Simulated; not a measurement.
# What other settings do to the phonons of HfCdS3 (model cell, started as cubic perovskite with Hf in the octahedra), part 2 of 2

Which inputs matter for the phonons of HfCdS3 (model cell, started as cubic perovskite with Hf in the octahedra), and which break the run?

DFT PBEsol, scalar-relativistic, plane waves, PAW; PAW set soft_1.

So far, highest frequency on the path or at a solved wavevector (cm⁻¹): step 3 (the dispersion) 476.

The structure was built from a prototype and need not be the compound's stable phase.

## 4. Test: a typed displacement of 0.3 Å

The change under test: a typed displacement of 0.3 Å. A short step drowns in force noise and a long one picks up anharmonic terms. Against the base run the input also has finite displacements, to which this key belongs, in place of linear response, in the unit cell and a cap on SCF iterations.

Input file input.yaml:

```yaml
crystal:
  lattice:
    - [4.883728423, 0.0, 0.0]
    - [0.0, 4.883728423, 0.0]
    - [0.0, 0.0, 4.883728423]
  atoms:
    - { symbol: Cd, position: [0.0, 0.0, 0.0] }
    - { symbol: Hf, position: [0.5, 0.5, 0.5] }
    - { symbol: S, position: [0.5, 0.5, 0.0] }
    - { symbol: S, position: [0.5, 0.0, 0.5] }
    - { symbol: S, position: [0.0, 0.5, 0.5] }
kpoints:
  mp_grid: { grid: [8, 8, 8] }
hamiltonian:
  xc: pbesol
  pseudopotentials: { kind: paw, paw: { folder: soft_1 }, xc_functional: pbe }
scf:
  occupations: { method: methfessel_paxton, width: 0.2 }
  max_iter: 90
output:
  eigenvalues: true
phonons:
  method: fd
  supercell: [1, 1, 1]
  amplitude: 0.3
```

Command:

```
dft run input.yaml --threads 4 --pin off --max-ram 16384MiB --backend cpu --events-out ev --progress --plain --runs-dir out
```

Numbers of over 12 decimals in the logs are rounded to 6 here.

Log:

```text
[...]
Crystal: 5 atoms, lattice volume = 116.481 Å³
Basis set: ecut = 420 eV, 2301 PW (Γ), exchange–correlation on 72×72×72 points (8 copies of the dense FFT grid, shifted against one another)
Bands: 39, of which v1, the nominal top of the filled ones, is band 32 counted from 1 (31 counted from 0)
Symmetry: 48 space group operations
k-points: 35 of 512
[...]
SCF iter   1: F=—  HF=-26442.508970 eV  |F-HF|=—  |Δ(HF+E_count)|=         —  Δρ=5.07e-2  dr2=7.57e0  ethr=3.10e-3  ⟨swp⟩=6.4  Hψ=5631  notcnv=0
[...]
SCF iter  12: F=-26440.574053 eV  HF=-26440.574053 eV  |F-HF|=0.00e0  |Δ(HF+E_count)|=  5.64e-10  S|Δr|=    0.00e0  Δρ=4.86e-7  dr2=2.57e-10  ethr=1.56e-12  ⟨swp⟩=12.0  Hψ=6850  notcnv=0
SCF 1 converged in 12 iterations: F = -26440.574053 eV  dr2 = 2.57e-10
[...]
Symmetry: 6 space group operations
k-points: 65 of 512 (time reversal used)
[...]
SCF iter  11: F=-26440.646088 eV  HF=-26440.646088 eV  |F-HF|=1.09e-11  |Δ(HF+E_count)|=  1.49e-10  S|Δr|=    0.00e0  Δρ=1.03e-7  dr2=1.14e-11  ethr=1.00e-12  ⟨swp⟩=5.0  Hψ=9202  notcnv=0
SCF 2 converged in 11 iterations: F = -26440.646088 eV  dr2 = 1.14e-11
[...]
SCF iter  11: F=-26440.288114 eV  HF=-26440.288114 eV  |F-HF|=3.64e-12  |Δ(HF+E_count)|=  3.64e-11  S|Δr|=    0.00e0  Δρ=1.29e-7  dr2=1.75e-11  ethr=1.00e-12  ⟨swp⟩=5.0  Hψ=9590  notcnv=0
SCF 3 converged in 11 iterations: F = -26440.288114 eV  dr2 = 1.75e-11
Symmetry: 2 space group operations
k-points: 150 of 512 (time reversal used)
[...]
SCF iter  11: F=-26440.399222 eV  HF=-26440.399222 eV  |F-HF|=7.28e-12  |Δ(HF+E_count)|=  1.09e-11  S|Δr|=    0.00e0  Δρ=1.51e-7  dr2=2.08e-11  ethr=1.00e-12  ⟨swp⟩=5.3  Hψ=21981  notcnv=0
SCF 4 converged in 11 iterations: F = -26440.399222 eV  dr2 = 2.08e-11
the harmonic batch is solved at displacements of 0.0375 Å and a dr2 threshold of 1.0e-9 eV too, to whose constants those of the typed 0.3 Å and 1.0e-9 eV are held (scf.occupations.method, Limitations)
SCF iter   1: F=—  HF=-26442.508970 eV  |F-HF|=—  |Δ(HF+E_count)|=         —  Δρ=5.07e-2  dr2=7.57e0  ethr=3.10e-3  ⟨swp⟩=6.4  Hψ=5631  notcnv=0
[...]
SCF iter  12: F=-26440.574053 eV  HF=-26440.574053 eV  |F-HF|=0.00e0  |Δ(HF+E_count)|=  5.64e-10  S|Δr|=    0.00e0  Δρ=4.86e-7  dr2=2.57e-10  ethr=1.56e-12  ⟨swp⟩=12.0  Hψ=6850  notcnv=0
SCF 5 converged in 12 iterations: F = -26440.574053 eV  dr2 = 2.57e-10
[...]
SCF iter   9: F=-26440.575200 eV  HF=-26440.575200 eV  |F-HF|=1.82e-11  |Δ(HF+E_count)|=  9.82e-11  S|Δr|=    0.00e0  Δρ=1.33e-7  dr2=1.66e-11  ethr=1.00e-12  ⟨swp⟩=5.0  Hψ=9380  notcnv=0
SCF 6 converged in 9 iterations: F = -26440.575200 eV  dr2 = 1.66e-11
[...]
SCF iter   9: F=-26440.570715 eV  HF=-26440.570715 eV  |F-HF|=2.18e-11  |Δ(HF+E_count)|=  4.22e-10  S|Δr|=    0.00e0  Δρ=2.28e-7  dr2=3.87e-11  ethr=1.00e-12  ⟨swp⟩=5.1  Hψ=9492  notcnv=0
SCF 7 converged in 9 iterations: F = -26440.570715 eV  dr2 = 3.87e-11
[...]
SCF iter   9: F=-26440.571371 eV  HF=-26440.571371 eV  |F-HF|=1.09e-11  |Δ(HF+E_count)|=  2.18e-11  S|Δr|=    0.00e0  Δρ=1.28e-7  dr2=1.53e-11  ethr=1.00e-12  ⟨swp⟩=5.1  Hψ=21536  notcnv=0
SCF 8 converged in 9 iterations: F = -26440.571371 eV  dr2 = 1.53e-11
WARN: the harmonic batch is taken at displacements of 0.0375 Å and a dr2 threshold of 1.0e-9 eV from here on, in place of the typed 0.3 Å and 1.0e-9 eV, a step that its levels, its solves or its constants may not bear out (scf.occupations.method, Limitations); of what is allowed (1 % of a squared frequency or a pattern's product, and what the solves leave) the two part by 16.74
[...]
SCF iter   1: F=—  HF=-26442.508970 eV  |F-HF|=—  |Δ(HF+E_count)|=         —  Δρ=5.07e-2  dr2=7.57e0  ethr=3.10e-3  ⟨swp⟩=6.4  Hψ=5631  notcnv=0
[...]
SCF iter  12: F=-26440.574053 eV  HF=-26440.574053 eV  |F-HF|=0.00e0  |Δ(HF+E_count)|=  5.64e-10  S|Δr|=    0.00e0  Δρ=4.86e-7  dr2=2.57e-10  ethr=1.56e-12  ⟨swp⟩=12.0  Hψ=6850  notcnv=0
SCF 9 converged in 12 iterations: F = -26440.574053 eV  dr2 = 2.57e-10
[...]
SCF iter   8: F=-26440.574340 eV  HF=-26440.574340 eV  |F-HF|=3.64e-12  |Δ(HF+E_count)|=  1.27e-10  S|Δr|=    0.00e0  Δρ=1.50e-7  dr2=2.21e-11  ethr=1.00e-12  ⟨swp⟩=5.1  Hψ=10120  notcnv=0
SCF 10 converged in 8 iterations: F = -26440.574340 eV  dr2 = 2.21e-11
[...]
SCF iter   9: F=-26440.573224 eV  HF=-26440.573224 eV  |F-HF|=0.00e0  |Δ(HF+E_count)|=  2.91e-11  S|Δr|=    0.00e0  Δρ=1.33e-7  dr2=1.26e-11  ethr=1.00e-12  ⟨swp⟩=5.0  Hψ=9981  notcnv=0
SCF 11 converged in 9 iterations: F = -26440.573224 eV  dr2 = 1.26e-11
[...]
SCF iter   8: F=-26440.573383 eV  HF=-26440.573383 eV  |F-HF|=7.28e-12  |Δ(HF+E_count)|=  7.28e-12  S|Δr|=    0.00e0  Δρ=2.40e-7  dr2=5.98e-11  ethr=1.00e-12  ⟨swp⟩=5.9  Hψ=24255  notcnv=0
SCF 12 converged in 8 iterations: F = -26440.573383 eV  dr2 = 5.98e-11
the harmonic batch is taken at displacements of 0.01875 Å and a dr2 threshold of 1.0e-9 eV from here on, in place of 0.0375 Å and 1.0e-9 eV, a step that its levels, its solves or its constants may not bear out (scf.occupations.method, Limitations); of what is allowed (1 % of a squared frequency or a pattern's product, and what the solves leave) the two part by 0.78
SCF converged after 12 iterations
[...]
Free energy (F): -26440.574053 eV
[...]
Internal energy: -26440.564385 eV  (E = F + TS)
E sigma→0 (E₀):  -26440.571636 eV
Entropy (-TS):   -0.009668 eV (-1.934 meV/atom)
Fermi energy:    8.091067 eV
[...]
--- Band table (eV; the first three rows and the last of 35) ---
  k-point 0: bands = [... 28 lower, 7.0581, 7.0581, 7.6716, 7.6716, 7.6716, 9.0414, 9.0414, 9.0414, ... 3 higher]
  k-point 1: bands = [... 28 lower, 6.8270, 7.0025, 7.5600, 7.5600, 7.5978, 9.0498, 9.5374, 9.5374, ... 3 higher]
  k-point 2: bands = [... 28 lower, 6.3080, 6.8761, 7.5372, 7.5372, 8.1783, 9.0702, 10.4838, 10.4838, ... 3 higher]
  k-point 34: bands = [... 28 lower, 4.1828, 6.6121, 8.3364, 8.3364, 8.3364, 12.2681, 12.2681, 12.2681, ... 3 higher]
--- Phonons: 3 displaced members + reference (amplitude 0.01875 Å, Σ member SCF iterations 25) ---
  symmetry images taken by strict's conditions (phonons.symmetry_images: auto; settled by no image being taken that strict refuses)
  ASR residual: 6.393e-3 → 0.000e0 eV/Å²; symmetrization residual: 4.076e-3 eV/Å²
  largest component of a force at the reference: 8.0e-29 eV/Å
  ASR residual per site (eV/Å²): 4.34e-4 6.39e-3 4.80e-3 4.80e-3 4.80e-3
[...]
```

Wall time 1.7 min (4 threads of Arm Neoverse V2, shared host); peak memory 0.8 GiB; 6.5 min of CPU time.

This step gave:

```
sum-rule residual before enforcement                    : 0.006393 eV/Å²
highest optical mode at the zone centre (no LO-TO term) : 364.6 cm⁻¹
lowest optical zone-centre mode                         : -134.8 cm⁻¹
```

Patterns of degenerate modes are one choice out of their space. Modes at Γ, with each element's share of the kinetic energy (negative means imaginary):

| mode | frequency (cm⁻¹) | symmetry | Cd % | Hf % | S % |
| --- | --- | --- | --- | --- | --- |
| 1 | -134.8 | T2u | 0 | 0 | 100 |
| 2 | -134.8 | T2u | 0 | 0 | 100 |
| 3 | -134.8 | T2u | 0 | 0 | 100 |
| 4 | -112.2 | T1u | 25 | 3 | 72 |
| 5 | -112.2 | T1u | 25 | 3 | 72 |
| 6 | -112.2 | T1u | 25 | 3 | 72 |
| 7 | -41.7 | T1u | 46 | 45 | 9 |
| 8 | -41.7 | T1u | 46 | 45 | 9 |
| 9 | -41.7 | T1u | 46 | 45 | 9 |
| 10 | 0.0 | acoustic | 29 | 46 | 25 |
| 11 | 0.0 | acoustic | 29 | 46 | 25 |
| 12 | 0.0 | acoustic | 29 | 46 | 25 |
| 13 | 364.6 | T1u | 0 | 6 | 94 |
| 14 | 364.6 | T1u | 0 | 6 | 94 |
| 15 | 364.6 | T1u | 0 | 6 | 94 |

With finite displacements and a typed displacement of 0.3 Å in place of linear response, the modes at Γ move by up to 0.1 cm⁻¹. The program judged the typed step too long and went on with 0.01875 Å, as its log says.

## 5. Test: listed wavevectors

The change under test: listed wavevectors. Wavevectors can be solved one by one, with no interpolation.

input.yaml: that of step 4 with these lines changed.

```diff
@@ -18,3 +18,2 @@
   occupations: { method: methfessel_paxton, width: 0.2 }
-  max_iter: 90
 output:
@@ -22,4 +21,3 @@
 phonons:
-  method: fd
-  supercell: [1, 1, 1]
-  amplitude: 0.3
+  method: dfpt
+  qpoints: [[0.5, 0, 0], [0.5, 0.5, 0], [0.25, 0, 0]]
```

Log:

```text
Engine: dft, aarch64-unknown-linux-gnu
Pseudopotentials: kind: paw
Pseudopotential: Cd, paw, valence charge 20, recommended cutoff 420 eV (normal), soft_1/Cd.paw
Pseudopotential: Hf, paw, valence charge 26, recommended cutoff 420 eV (normal), soft_1/Hf.paw
Pseudopotential: S, paw, valence charge 6, recommended cutoff 420 eV (normal), soft_1/S.paw
Functional definition: PBEsol
  exchange = pbesol_x
  correlation = pbesol_c
Crystal: 5 atoms, lattice volume = 116.481 Å³
Basis set: ecut = 420 eV, 2301 PW (Γ), exchange–correlation on 72×72×72 points (8 copies of the dense FFT grid, shifted against one another)
Bands: 39, of which v1, the nominal top of the filled ones, is band 32 counted from 1 (31 counted from 0)
Symmetry: 48 space group operations
k-points: 35 of 512
Non-local potential: Cd, projectors of the file, l = 0: 3, l = 1: 2, l = 2: 2, l = 3: 1
Non-local potential: Hf, projectors of the file, l = 0: 3, l = 1: 2, l = 2: 2, l = 3: 3
Non-local potential: S, projectors of the file, l = 0: 2, l = 1: 2, l = 2: 1
PAW form: soft (Blöchl's): semilocal exchange-correlation on the pseudo side does not see the compensation charge
PAW frozen core: Cd, regenerated for the run's functional, and the local potential with it (the file was generated under x = pbe(κ = 0.804, μ = 0.219515), c = pbe(β = 0.066725))
PAW frozen core: Hf, regenerated for the run's functional, and the local potential with it (the file was generated under x = pbe(κ = 0.804, μ = 0.219515), c = pbe(β = 0.066725))
PAW frozen core: S, regenerated for the run's functional, and the local potential with it (the file was generated under x = pbe(κ = 0.804, μ = 0.219515), c = pbe(β = 0.066725))
PAW one-centre angular grid: Cd, 590 points (default); XC on 64 Gauss nodes
PAW one-centre angular grid: Hf, 590 points (default); XC on 64 Gauss nodes
PAW one-centre angular grid: S, 110 points (default); XC on 64 Gauss nodes
Initial density: superposition of atomic densities (chi_scale 0.1, normalization cell, long waves kept (reshape's long-wave potential 0.00 eV rms))
Initial wavefunctions: pseudopotential atomic-orbital guess
Functional: x = pbesol(κ = 0.804, μ = 0.123457), c = pbesol(β = 0.046)
SCF iter   1: F=—  HF=-26442.509000 eV  |F-HF|=—  |Δ(HF+E_count)|=         —  Δρ=5.07e-2  dr2=7.57e0  ethr=3.10e-3  ⟨swp⟩=6.4  Hψ=5631  notcnv=0
preconditioner: auto → Kerker (q_TF=auto, 2.469 Å⁻¹)  [metal: Δε(μ)=0.045 eV  Ē_g=11.478 eV  σ=0.200 eV  W_gap=0.19  n_scr=26 (ndim 8)  ℏωp=23.8 eV  f_vac=0.006  D(μ)=2.62/eV (n_scr^D=18)]
SCF iter   2: F=—  HF=-26441.421189 eV  |F-HF|=—  |Δ(HF+E_count)|=    1.09e0  S|Δr|=    0.00e0  Δρ=2.90e-2  dr2=3.08e0  ethr=3.10e-3  ⟨swp⟩=2.9  Hψ=2755  notcnv=0  defer=42
SCF iter   3: F=—  HF=-26440.836718 eV  |F-HF|=—  |Δ(HF+E_count)|=   5.84e-1  S|Δr|=    0.00e0  Δρ=1.03e-2  dr2=4.18e-1  ethr=3.10e-3  ⟨swp⟩=2.7  Hψ=2861  notcnv=0  defer=40
SCF iter   4: F=—  HF=-26440.598029 eV  |F-HF|=—  |Δ(HF+E_count)|=   2.39e-1  S|Δr|=    0.00e0  Δρ=6.17e-3  dr2=1.07e-1  ethr=6.53e-4  ⟨swp⟩=2.2  Hψ=2794  notcnv=0  defer=43
SCF iter   5: F=—  HF=-26440.573820 eV  |F-HF|=—  |Δ(HF+E_count)|=   2.42e-2  S|Δr|=    0.00e0  Δρ=1.50e-3  dr2=3.08e-3  ethr=1.66e-4  ⟨swp⟩=2.0  Hψ=1642  notcnv=0  defer=43
SCF iter   6: F=—  HF=-26440.573908 eV  |F-HF|=—  |Δ(HF+E_count)|=   8.80e-5  S|Δr|=    0.00e0  Δρ=5.88e-4  dr2=3.96e-4  ethr=4.81e-6  ⟨swp⟩=2.0  Hψ=2460  notcnv=0  defer=43
SCF iter   7: F=—  HF=-26440.574069 eV  |F-HF|=—  |Δ(HF+E_count)|=   1.60e-4  S|Δr|=    0.00e0  Δρ=3.21e-4  dr2=1.77e-4  ethr=6.19e-7  ⟨swp⟩=2.1  Hψ=2388  notcnv=0  defer=43
SCF iter   8: F=—  HF=-26440.574044 eV  |F-HF|=—  |Δ(HF+E_count)|=   2.50e-5  S|Δr|=    0.00e0  Δρ=9.19e-5  dr2=1.81e-5  ethr=2.76e-7  ⟨swp⟩=2.0  Hψ=2297  notcnv=0  defer=43
SCF iter   9: F=—  HF=-26440.574040 eV  |F-HF|=—  |Δ(HF+E_count)|=   3.65e-6  S|Δr|=    0.00e0  Δρ=2.84e-5  dr2=1.49e-6  ethr=2.83e-8  ⟨swp⟩=2.0  Hψ=2261  notcnv=0  defer=43
SCF iter  10: F=—  HF=-26440.574053 eV  |F-HF|=—  |Δ(HF+E_count)|=   1.28e-5  S|Δr|=    0.00e0  Δρ=7.43e-6  dr2=1.06e-7  ethr=2.33e-9  ⟨swp⟩=2.1  Hψ=1613  notcnv=0  defer=43
SCF iter  11: F=—  HF=-26440.574053 eV  |F-HF|=—  |Δ(HF+E_count)|=   1.56e-8  S|Δr|=    0.00e0  Δρ=2.00e-6  dr2=6.65e-9  ethr=1.66e-10  ⟨swp⟩=2.1  Hψ=1903  notcnv=0  defer=43
SCF iter  12: F=—  HF=-26440.574053 eV  |F-HF|=—  |Δ(HF+E_count)|=  5.17e-10  S|Δr|=    0.00e0  Δρ=4.84e-7  dr2=2.58e-10  ethr=1.04e-11  ⟨swp⟩=2.0  Hψ=2035  notcnv=0  defer=43
SCF iter  13: F=—  HF=-26440.574053 eV  |F-HF|=—  |Δ(HF+E_count)|=  1.16e-10  S|Δr|=    0.00e0  Δρ=9.43e-8  dr2=7.81e-12  ethr=1.00e-12  ⟨swp⟩=12.4  Hψ=9098  notcnv=0
SCF iter  14: F=-26440.574053 eV  HF=-26440.574053 eV  |F-HF|=7.28e-12  |Δ(HF+E_count)|=  7.28e-12  S|Δr|=    0.00e0  Δρ=3.33e-8  dr2=1.66e-12  ethr=1.00e-12  ⟨swp⟩=5.6  Hψ=5837  notcnv=0
SCF 1 converged in 14 iterations: F = -26440.574053 eV  dr2 = 1.66e-12
[...]
NSCF: frozen V_eff on 35 k-points
NSCF: frozen V_eff on 125 k-points
DFPT response loops at q = (0, 0, 0) (fractional): preconditioner auto → Kerker (q_TF=auto, 2.469 Å⁻¹) (partly filled bands, converged f_vac=0.015); β = 1.00, the filter's whole step (`scf.mixing.beta` (0.50) is not read by the response loops under this deck's `scf.mixing.preconditioner`; to damp them name `kerker` or `kerker_dos`, under which they read `scf.mixing.beta`, and type it under 1.00, their step now; both keys bind the ground state too); Broyden in place of MSR1
NSCF: frozen V_eff on 250 k-points
DFPT response loops at q = (0.5, 0, 0) (fractional): mixed as the last ones told, above
NSCF: frozen V_eff on 250 k-points
DFPT response loops at q = (0.5, 0.5, 0) (fractional): mixed as the last ones told, above
```

Run time: 4 min. Hardware: 4 threads; peak memory 1.6 GiB.

The run was cut off at the time limit after its SCF cycle had converged; no result of it is taken.

The program's message: “Warning:”

## 6. Outcome

```yaml
highest_optical_mode_at_the_zone_centre_no_lo_to_term_base: 364 cm⁻¹
lowest_optical_zone_centre_mode_base: -135 cm⁻¹
highest_optical_mode_at_the_zone_centre_no_lo_to_term_a_typed_displacement_of_0p3_a: 365 cm⁻¹
lowest_optical_zone_centre_mode_a_typed_displacement_of_0p3_a: -135 cm⁻¹
```

In words: With finite displacements and a typed displacement of 0.3 Å in place of linear response, the modes at Γ move by up to 0.1 cm⁻¹. The program judged the typed step too long and went on with 0.01875 Å, as its log says. With listed wavevectors the run was stopped at its time limit after 240 s, which says nothing on the setting. The base run itself has imaginary modes: it ran to its end, but the structure is not a minimum. With no gap, or one that is small against the smearing, the frequencies hang on the k mesh and the smearing, most of all near Kohn anomalies. Spin-orbit coupling is left out, which can matter for the heavy elements here. The PAW files were made for PBE and serve the other functionals too. The starting cell was built on a prototype and not taken from a measurement, so the phase need not exist. These are harmonic frequencies at zero temperature: anharmonic shifts, linewidths and thermal expansion are left out.

[Logs are printed without paths, hosts, clocks, repeated set-up lines and the standing remarks that a program may print on its own settings, such as how far it seeks lower states.]

[Hosts, paths, dates, database ids (printed as entryN), source tags and the programs' standing remarks are cut or masked in the printed files.]
